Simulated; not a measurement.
**The perfect (2,2) C nanotube**

Wanted: the relaxed geometry and the bands of the (2,2) C nanotube.

Calculated with an electronic-structure code; DFT PBE, plane waves, PAW; relaxation of a wire's period, in the first sound run; inputs show where later runs differ.

## 1. The starting structure

The cell holds 8 atoms: 8 C. Its edges and angles: a = 9.512 Å, b = 9.512 Å, c = 2.460 Å, α = 90.0°, β = 90.0°, γ = 90.0°. Vacuum lies along a and b. The structure's axis is c.

## 2. The relaxed wire

Band widths follow the bond lengths, so the wire is relaxed first. The atoms and the third cell vector are free; the box across stays fixed as vacuum. A Fermi-Dirac smearing is set since the result may be a metal. The pressure printed is a third of the stress's trace over the whole box, vacuum included; only the stress along the axis is relaxed.

Input file input.yaml:

```yaml
crystal:
  lattice:
    - [9.512, 0.0, 0.0]
    - [0.0, 9.512, 0.0]
    - [0.0, 0.0, 2.4595121467]
  atoms:
    - { symbol: C, position: [0.571278403, 0.623457807, 0.0] }
    - { symbol: C, position: [0.642556795, 0.500000012, 0.0] }
    - { symbol: C, position: [0.376542217, 0.571278403, 0.5] }
    - { symbol: C, position: [0.500000012, 0.642556795, 0.5] }
    - { symbol: C, position: [0.500000012, 0.35744323, 0.5] }
    - { symbol: C, position: [0.623457807, 0.428721621, 0.5] }
    - { symbol: C, position: [0.35744323, 0.500000012, 0.0] }
    - { symbol: C, position: [0.428721621, 0.376542217, 0.0] }
kpoints:
  mp_grid: { grid: [1, 1, 33] }
scf:
  occupations: { method: fermi_dirac, width: 0.05 }
hamiltonian:
  xc: pbe
relax:
  cell: { fix: [a, b, alpha, beta, gamma] }
  max_steps: 60
```

The run is started by

```sh
> dft run input.yaml --threads 8 --pin off --max-ram 16384MiB --backend cpu --events-out ev --progress --plain --runs-dir out
```

Numbers of over 12 decimals in the logs are rounded to 6 here.

The program printed:

```text
Engine: dft, x86_64-unknown-linux-gnu
Pseudopotentials: kind: paw
Pseudopotential: C, paw, valence charge 4, recommended cutoff 420 eV (normal), C.paw
Functional definition: PBE
  parameter kappa = 0.804
  parameter beta = 0.066725
  exchange = pbe_x(kappa = kappa, mu = beta*pi^2/3)
  correlation = pbe_c(beta = beta)
Crystal: 8 atoms, lattice volume = 222.532 Å³
Basis set: ecut = 420 eV, 4313 PW (Γ), exchange–correlation on 128×128×36 points (8 copies of the dense FFT grid, shifted against one another)
Bands: 24, of which v1, the nominal top of the filled ones, is band 16 counted from 1 (15 counted from 0)
Symmetry: 8 space group operations
Space group: P42/m (ITA 84), of the structure as read, at distance tolerance 6.1e-5 Å
k-points: 17 of 33
Non-local potential: C, projectors of the file, l = 0: 2, l = 1: 2, l = 2: 1
PAW form: soft (Blöchl's): semilocal exchange-correlation on the pseudo side does not see the compensation charge
PAW one-centre angular grid: C, 110 points (default); XC on 64 Gauss nodes
Initial density: superposition of atomic densities (neutral atoms: chi_scale 0, normalization atom), corrected by the library's trained network
Initial wavefunctions: pseudopotential atomic-orbital guess
Functional: x = pbe(κ = 0.804, μ = 0.219515), c = pbe(β = 0.066725)
SCF iter   1: F=—  HF=-1997.910843 eV  |F-HF|=—  |Δ(HF+E_count)|=         —  Δρ=7.48e-3  dr2=6.67e-2  ethr=1.77e-3  ⟨swp⟩=8.4  Hψ=2596  notcnv=0  defer=2
preconditioner: auto → LDOS  [metal: Δε(μ)=0.048 eV  Ē_g=13.894 eV  σ=0.050 eV  W_gap=0.23  n_scr=24 (ndim 8)  ℏωp=14.1 eV  f_vac=0.648  D(μ)=4.13/eV (n_scr^D=20)  β→1.0]
SCF iter   2: F=—  HF=-1997.931700 eV  |F-HF|=—  |Δ(HF+E_count)|=   2.09e-2  Δρ=1.84e-3  dr2=6.65e-3  ethr=2.08e-4  ⟨swp⟩=3.9  Hψ=984  notcnv=0  defer=43
SCF iter   3: F=—  HF=-1997.931918 eV  |F-HF|=—  |Δ(HF+E_count)|=   2.18e-4  Δρ=9.83e-4  dr2=4.31e-3  ethr=2.08e-5  ⟨swp⟩=2.3  Hψ=732  notcnv=0  defer=43
SCF iter   4: F=—  HF=-1997.931033 eV  |F-HF|=—  |Δ(HF+E_count)|=   8.85e-4  Δρ=3.49e-4  dr2=3.03e-4  ethr=1.35e-5  ⟨swp⟩=2.2  Hψ=597  notcnv=0  defer=43
SCF iter   5: F=—  HF=-1997.931028 eV  |F-HF|=—  |Δ(HF+E_count)|=   4.59e-6  Δρ=1.18e-4  dr2=5.83e-5  ethr=9.46e-7  ⟨swp⟩=2.5  Hψ=656  notcnv=0  defer=43
SCF iter   6: F=—  HF=-1997.931209 eV  |F-HF|=—  |Δ(HF+E_count)|=   1.81e-4  Δρ=2.31e-5  dr2=2.00e-6  ethr=1.82e-7  ⟨swp⟩=2.4  Hψ=643  notcnv=0  defer=43
SCF iter   7: F=-1997.931209 eV  HF=-1997.931209 eV  |F-HF|=3.82e-8  |Δ(HF+E_count)|=   1.45e-7  Δρ=3.45e-6  dr2=4.25e-8  ethr=3.13e-10  ⟨swp⟩=4.1  Hψ=1908  notcnv=0
SCF 1 converged in 7 iterations: F = -1997.931209 eV  dr2 = 4.25e-8
  greatest PAW one-centre occupation: 0.686 electrons in one spin orbital (limit 2), on the C atom at site 6 (counted from 0), in its partial waves of l = 0
relax step   1: F+E_penalty+E_count = -1997.93120887 eV  Δ(F+E_penalty+E_count) = +0.000e0 eV  max|allowed force component| = 2.184e0 eV/Å  Δτ_max = 0.0000 Å  P = +11.259 GPa  Ω = 222.532 Å³  fix = [a, b, alpha, beta, gamma]  reactions: a +8.410, b +8.410 GPa  (7 SCF iters, dr2 threshold 1.00e-7 eV, accepted)
Crystal: 8 atoms, lattice volume = 228.277 Å³
Basis set: ecut = 420 eV, 4441 PW (Γ), exchange–correlation on 128×128×36 points (8 copies of the dense FFT grid, shifted against one another)
Initial density: handed on by an earlier stage of this run
Initial wavefunctions: those handed on with the density
iter 1 solved again at ethr=1.44e-3 eV; its pass at ethr=3.10e-3 eV (dr2=4.61e-1 eV) is discarded
SCF iter   1: F=—  HF=-1998.874472 eV  |F-HF|=—  |Δ(HF+E_count)|=         —  Δρ=1.24e-2  dr2=4.40e-1  ethr=1.44e-3  ⟨swp⟩=1.2  Hψ=2217  notcnv=0
preconditioner: auto → LDOS  [metal: Δε(μ)=0.015 eV  Ē_g=13.067 eV  σ=0.050 eV  W_gap=0.07  n_scr=24 (ndim 8)  ℏωp=13.9 eV  f_vac=0.646  D(μ)=3.65/eV (n_scr^D=20)  β→1.0]
SCF iter   2: F=—  HF=-1998.802492 eV  |F-HF|=—  |Δ(HF+E_count)|=   7.20e-2  Δρ=8.65e-3  dr2=1.99e-1  ethr=1.38e-3  ⟨swp⟩=2.9  Hψ=801  notcnv=0
SCF iter   3: F=—  HF=-1998.761347 eV  |F-HF|=—  |Δ(HF+E_count)|=   4.11e-2  Δρ=1.80e-3  dr2=1.38e-2  ethr=6.22e-4  ⟨swp⟩=2.5  Hψ=791  notcnv=0  defer=24
SCF iter   4: F=—  HF=-1998.759848 eV  |F-HF|=—  |Δ(HF+E_count)|=   1.50e-3  Δρ=4.96e-4  dr2=1.28e-3  ethr=4.31e-5  ⟨swp⟩=2.1  Hψ=704  notcnv=0  defer=24
SCF iter   5: F=—  HF=-1998.759587 eV  |F-HF|=—  |Δ(HF+E_count)|=   2.61e-4  Δρ=1.01e-4  dr2=4.99e-5  ethr=4.00e-6  ⟨swp⟩=2.2  Hψ=741  notcnv=0  defer=24
SCF iter   6: F=—  HF=-1998.759751 eV  |F-HF|=—  |Δ(HF+E_count)|=   1.64e-4  Δρ=2.24e-5  dr2=1.73e-6  ethr=1.56e-7  ⟨swp⟩=2.2  Hψ=663  notcnv=0  defer=24
SCF iter   7: F=-1998.759752 eV  HF=-1998.759751 eV  |F-HF|=1.27e-7  |Δ(HF+E_count)|=   5.44e-7  Δρ=4.95e-6  dr2=2.55e-8  ethr=2.50e-9  ⟨swp⟩=5.0  Hψ=1521  notcnv=0
SCF 2 converged in 7 iterations: F = -1998.759752 eV  dr2 = 2.55e-8
  greatest PAW one-centre occupation: 0.670 electrons in one spin orbital (limit 2), on the C atom at site 7 (counted from 0), in its partial waves of l = 0
relax step   2: F+E_penalty+E_count = -1998.75975158 eV  Δ(F+E_penalty+E_count) = -8.285e-1 eV  max|allowed force component| = 8.440e-1 eV/Å  Δτ_max = 0.0356 Å  P = +4.146 GPa  Ω = 228.277 Å³  energy of the carried Pulay correction = -5.774e-3 eV  fix = [a, b, alpha, beta, gamma]  reactions: a +2.988, b +2.988 GPa  (7 SCF iters, dr2 threshold 8.00e-7 eV, accepted)
Crystal: 8 atoms, lattice volume = 231.638 Å³
Basis set: ecut = 420 eV, 4537 PW (Γ), exchange–correlation on 128×128×36 points (8 copies of the dense FFT grid, shifted against one another)
iter 1 solved again at ethr=3.68e-4 eV; its pass at ethr=3.10e-3 eV (dr2=1.18e-1 eV) is discarded
SCF iter   1: F=—  HF=-1998.949221 eV  |F-HF|=—  |Δ(HF+E_count)|=         —  Δρ=6.41e-3  dr2=1.14e-1  ethr=3.68e-4  ⟨swp⟩=1.8  Hψ=2060  notcnv=0
preconditioner: auto → LDOS  [metal: Δε(μ)=0.026 eV  Ē_g=12.954 eV  σ=0.050 eV  W_gap=0.13  n_scr=24 (ndim 8)  ℏωp=13.8 eV  f_vac=0.642  D(μ)=4.26/eV (n_scr^D=20)  β→1.0]
SCF iter   2: F=—  HF=-1998.931477 eV  |F-HF|=—  |Δ(HF+E_count)|=   1.77e-2  Δρ=4.67e-3  dr2=5.98e-2  ethr=3.55e-4  ⟨swp⟩=3.2  Hψ=839  notcnv=0
SCF iter   3: F=—  HF=-1998.919715 eV  |F-HF|=—  |Δ(HF+E_count)|=   1.18e-2  Δρ=9.62e-4  dr2=3.87e-3  ethr=1.87e-4  ⟨swp⟩=2.3  Hψ=740  notcnv=0
SCF iter   4: F=—  HF=-1998.919309 eV  |F-HF|=—  |Δ(HF+E_count)|=   4.06e-4  Δρ=2.79e-4  dr2=3.76e-4  ethr=1.21e-5  ⟨swp⟩=2.1  Hψ=756  notcnv=0
SCF iter   5: F=—  HF=-1998.919459 eV  |F-HF|=—  |Δ(HF+E_count)|=   1.50e-4  Δρ=5.98e-5  dr2=2.08e-5  ethr=1.17e-6  ⟨swp⟩=2.3  Hψ=824  notcnv=0  defer=1
[...]
relax step  23: F+E_penalty+E_count = -1998.93621524 eV  Δ(F+E_penalty+E_count) = +1.286e-3 eV  max|allowed force component| = 9.603e-2 eV/Å  Δτ_max = 0.0916 Å  P = -0.440 GPa  Ω = 233.349 Å³  energy of the carried Pulay correction = -1.075e-2 eV  fix = [a, b, alpha, beta, gamma]  (8 SCF iters, dr2 threshold 1.41e-8 eV, rejected (line search))
relax step  24: F+E_penalty+E_count = -1998.93769675 eV  Δ(F+E_penalty+E_count) = -1.959e-4 eV  max|allowed force component| = 5.450e-3 eV/Å  Δτ_max = 0.0180 Å  P = -0.061 GPa  Ω = 233.363 Å³  energy of the carried Pulay correction = -1.076e-2 eV  fix = [a, b, alpha, beta, gamma]  reactions: a -0.080, b -0.080 GPa  (9 SCF iters, accepted)
relax step  25: F+E_penalty+E_count = -1998.93780596 eV  Δ(F+E_penalty+E_count) = -1.092e-4 eV  max|allowed force component| = 5.416e-2 eV/Å  Δτ_max = 0.0755 Å  P = -0.224 GPa  Ω = 233.319 Å³  energy of the carried Pulay correction = -1.072e-2 eV  fix = [a, b, alpha, beta, gamma]  reactions: a -0.261, b -0.261 GPa  (9 SCF iters, accepted)
relax step  26: F+E_penalty+E_count = -1998.93803570 eV  Δ(F+E_penalty+E_count) = -2.297e-4 eV  max|allowed force component| = 4.822e-3 eV/Å  Δτ_max = 0.0415 Å  P = -0.041 GPa  Ω = 233.315 Å³  energy of the carried Pulay correction = -1.072e-2 eV  fix = [a, b, alpha, beta, gamma]  reactions: a -0.072, b -0.072 GPa  (7 SCF iters, dr2 threshold 1.83e-7 eV, accepted)
relax step  27: F+E_penalty+E_count = -1998.93816122 eV  Δ(F+E_penalty+E_count) = -1.255e-4 eV  max|allowed force component| = 6.885e-3 eV/Å  Δτ_max = 0.0188 Å  P = -0.052 GPa  Ω = 233.317 Å³  energy of the carried Pulay correction = -1.072e-2 eV  fix = [a, b, alpha, beta, gamma]  reactions: a -0.082, b -0.082 GPa  (8 SCF iters, accepted)
relax step  28: F+E_penalty+E_count = -1998.95575322 eV  Δ(F+E_penalty+E_count) = -1.759e-2 eV  max|allowed force component| = 9.453e-3 eV/Å  Δτ_max = 0.0000 Å  P = +0.069 GPa  Ω = 233.317 Å³  fix = [a, b, alpha, beta, gamma]  reactions: a -0.010, b -0.010 GPa  stress off target by 2.25e-1 GPa on what of the cell is left free  SCF on the basis re-selected at this cell (its energy is not comparable with the rows above)  (6 SCF iters)
relax step  29: F+E_penalty+E_count = -1998.95518089 eV  Δ(F+E_penalty+E_count) = +5.723e-4 eV  max|allowed force component| = 5.093e-2 eV/Å  Δτ_max = 0.0697 Å  P = -0.246 GPa  Ω = 233.754 Å³  energy of the carried Pulay correction = -4.876e-4 eV  fix = [a, b, alpha, beta, gamma]  (7 SCF iters, dr2 threshold 1.27e-7 eV, rejected (line search))
relax step  30: F+E_penalty+E_count = -1998.95523846 eV  Δ(F+E_penalty+E_count) = +5.148e-4 eV  max|allowed force component| = 1.152e-2 eV/Å  Δτ_max = 0.0057 Å  P = -0.031 GPa  Ω = 233.898 Å³  energy of the carried Pulay correction = -6.497e-4 eV  fix = [a, b, alpha, beta, gamma]  reactions: a +0.032, b +0.032 GPa  (8 SCF iters, accepted)
relax step  31: F+E_penalty+E_count = -1998.95571789 eV  Δ(F+E_penalty+E_count) = -4.794e-4 eV  max|allowed force component| = 2.214e-3 eV/Å  Δτ_max = 0.0079 Å  P = -0.001 GPa  Ω = 233.650 Å³  energy of the carried Pulay correction = -3.713e-4 eV  fix = [a, b, alpha, beta, gamma]  reactions: a +0.000, b +0.000 GPa  (6 SCF iters, dr2 threshold 6.24e-8 eV, accepted)
iter 1 solved again at ethr=1.55e-7 eV; its pass at ethr=3.10e-3 eV (dr2=4.98e-5 eV) is discarded
SCF iter   1: F=—  HF=-1998.955934 eV  |F-HF|=—  |Δ(HF+E_count)|=         —  Δρ=6.37e-6  dr2=1.72e-8  ethr=1.55e-7  ⟨swp⟩=3.7  Hψ=3754  notcnv=0
eigensolver tolerance schedule: the retry pair's looser diagonalisation over-reported the residual by 2894.31 of it (diagonalisation noise at 0.17 of the residual, at the tolerance the schedule requests for it); recorded, not acted on — ethr = c·dr2/N_el stays at c = 1.0e-1
preconditioner: auto → LDOS  [metal: Δε(μ)=0.027 eV  Ē_g=13.027 eV  σ=0.050 eV  W_gap=0.13  n_scr=24 (ndim 8)  ℏωp=13.7 eV  f_vac=0.641  D(μ)=3.47/eV (n_scr^D=20)  β→1.0]
SCF iter   2: F=—  HF=-1998.956027 eV  |F-HF|=—  |Δ(HF+E_count)|=   9.25e-5  Δρ=9.82e-7  dr2=9.32e-10  ethr=5.37e-11  ⟨swp⟩=3.2  Hψ=975  notcnv=0
SCF iter   3: F=—  HF=-1998.956027 eV  |F-HF|=—  |Δ(HF+E_count)|=   2.37e-9  Δρ=3.14e-7  dr2=2.65e-10  ethr=1.00e-12  ⟨swp⟩=6.0  Hψ=1704  notcnv=0
SCF iter   4: F=-1998.956027 eV  HF=-1998.956027 eV  |F-HF|=8.19e-12  |Δ(HF+E_count)|=  1.68e-11  Δρ=7.58e-8  dr2=1.30e-11  ethr=1.00e-12  ⟨swp⟩=5.0  Hψ=1486  notcnv=0
SCF 32 converged in 4 iterations: F = -1998.956027 eV  dr2 = 1.30e-11
relax step  32: F+E_penalty+E_count = -1998.95602651 eV  Δ(F+E_penalty+E_count) = -3.086e-4 eV  max|allowed force component| = 2.110e-3 eV/Å  Δτ_max = 0.0000 Å  P = -0.000 GPa  Ω = 233.650 Å³  fix = [a, b, alpha, beta, gamma]  reactions: a -0.000, b -0.000 GPa  stress off target by 1.44e-4 GPa on what of the cell is left free  SCF on the basis re-selected at this cell (its energy is not comparable with the rows above)  (4 SCF iters)
basis re-selected at this cell: Δ(F+E_penalty+E_count) = -3.086e-4 eV, ΔP = +0.000 GPa vs the last step (what re-selecting the basis moved, of the pressure what is left beyond the Pulay correction that the steps carried, after the strain that the cell walked since its last selection, with what the two solves' SCF thresholds leave and, on support functions, any second-order correction that the steps lacked; it is no m [...]
SCF converged after 4 iterations
Free energy (F): -1998.956027 eV
Harris-Foulkes:  -1998.956027 eV  (|F-HF|=8.19e-12)
Internal energy: -1998.929327 eV  (E = F + TS)
E sigma→0 (E₀):  -1998.942677 eV
Entropy (-TS):   -0.026699 eV (-3.337 meV/atom)
Fermi energy:    -0.937965 eV
--- Per-component energies (eV) ---
  E_band       = -319.326654
  E_kinetic    = 720.557888
  E_local      = -6283.640276  (includes V_loc(G=0)·N_el)
  E_nonlocal   = 216.840282
  E_hartree    = 2775.271811
  E_xc         = -380.330838
  E_vxc        = -470.712788  (∫ρ·V_xc dr)
  E_paw        = -793.540633  (= ΣΔE_a)
  E_vpaw       = -52.915484  (= ΣTr[D̂ρ^β])
  E_aug_tail   = 0.000062  (compensation charges beyond the density's cutoff)
  E_ewald      = 1745.912377
  E_smearing   = -0.026699  (= −TS)
  E_closure    = -0.000000  (closes the sum)
  Σ components = -1998.956027   (vs F -1998.956027, Δ=0.00e0)
--- Forces (eV/Å), atoms counted from 1 ---
  atom   1  C      0.00125833    -0.00211020     0.00000000
  atom   2  C     -0.00013293     0.00112719     0.00000000
  atom   3  C      0.00211020     0.00125833     0.00000000
  atom   4  C     -0.00112719    -0.00013293     0.00000000
  atom   5  C      0.00112719     0.00013293     0.00000000
  atom   6  C     -0.00211020    -0.00125833     0.00000000
  atom   7  C      0.00013293    -0.00112719     0.00000000
  atom   8  C     -0.00125833     0.00211020     0.00000000
  max |Σ_I F_I| component: 4.34e-19 eV/Å
--- Stress (GPa, compression-positive) ---
       -0.000316      -0.000000       0.000000
        0.000000      -0.000316       0.000000
        0.000000       0.000000      -0.000144
  P = ⅓ Tr σ = -0.0003 GPa (-0.003 kbar)
--- Relaxed structure (30 steps of the walk, 26 accepted, 2 SCFs on fresh bases) ---
  F+E_penalty+E_count = -1998.95602651 eV   max|allowed force component| = 2.110e-3 eV/Å   (the final SCF, on the basis selected at the relaxed cell)
  cell:  # Å, volume = 233.6504 Å³
    - [9.512, 0, 0.0]
    - [0, 9.512, 0.0]
    - [0.0, 0.0, 2.582396]
  atoms:
    - { symbol: C, position: [0.618412, 0.588830, 0.0] }
    - { symbol: C, position: [0.637373, 0.444459, 0.0] }
    - { symbol: C, position: [0.411170, 0.618412, 0.5] }
    - { symbol: C, position: [0.555541, 0.637373, 0.5] }
    - { symbol: C, position: [0.444459, 0.362627, 0.5] }
    - { symbol: C, position: [0.588830, 0.381588, 0.5] }
    - { symbol: C, position: [0.362627, 0.555541, 0.0] }
    - { symbol: C, position: [0.381588, 0.411170, 0.0] }
```

Run time: 10 s. Hardware: 8 threads of AMD EPYC 9R45, shared host; peak memory 0.7 GiB; 67 s of CPU time.

Step by step (22 of 32):

```csv
step,energy less that of the first step (eV),largest force component (eV/Å),pressure (GPa),volume (Å³)
1,0.0000,2.1842,11.26,222.53
2,-0.8285,0.8440,4.15,228.28
4,-0.9964,0.1179,-0.14,232.73
5,-0.9963,0.0970,-0.10,234.06
7,-0.9994,0.0229,0.01,233.32
8,-1.0000,0.0105,-0.03,233.34
10,-1.0008,0.0350,0.09,233.18
11,-1.0002,0.1173,-0.47,233.32
13,-1.0021,0.0408,-0.18,233.45
14,-1.0022,0.0794,-0.32,233.44
16,-1.0035,0.0048,-0.03,233.36
17,-1.0045,0.0460,-0.18,233.32
19,-1.0052,0.0398,0.02,233.40
20,-1.0058,0.0511,-0.23,233.34
22,-1.0063,0.0150,-0.07,233.36
23,-1.0050,0.0960,-0.44,233.35
25,-1.0066,0.0542,-0.22,233.32
26,-1.0068,0.0048,-0.04,233.31
28*,-1.0245,0.0095,0.07,233.32
29,-1.0240,0.0509,-0.25,233.75
31,-1.0245,0.0022,0.00,233.65
32*,-1.0248,0.0021,0.00,233.65
```

Relaxation steps marked * repeat the geometry before them on a plane-wave basis chosen anew for their cell, so energy and pressure can jump there. Other such steps can lie between the rows shown. Relaxation steps 9, 11, 23, 29 were tried and not accepted.

The run keeps the 8 symmetry operations that it works with, so distortions that break them were not tested.

```csv
cell as run,before,after,change
c (Å),2.460,2.582,+5.0 %
```

The atoms that moved most (Å, along periodic axes as changes of fractional coordinates times the final cell, across vacuum about the mean position):

```csv
atom,dx,dy,dz,length
C3,0.329,0.448,0.000,0.556
C1,0.448,-0.329,0.000,0.556
C8,-0.448,0.329,0.000,0.556
C6,-0.329,-0.448,0.000,0.556
C4,0.528,-0.049,0.000,0.531
C7,0.049,0.528,0.000,0.531
C2,-0.049,-0.528,0.000,0.531
C5,-0.528,0.049,0.000,0.531
```

This step gave:

| Property | Result |
| --- | --- |
| energy at zero smearing | -1998.9427 eV |
| cell length along the wire | 2.582 Å |

The cell's length comes to 2.582 Å with spin left out.

[end of part 1 of 3]

[Logs are printed without paths, hosts, clocks, repeated set-up lines and the standing remarks that a program may print on its own settings, such as how far it seeks lower states.]

[Hosts, paths, dates, database ids (printed as entryN), source tags and the programs' standing remarks are cut or masked in the printed files.]
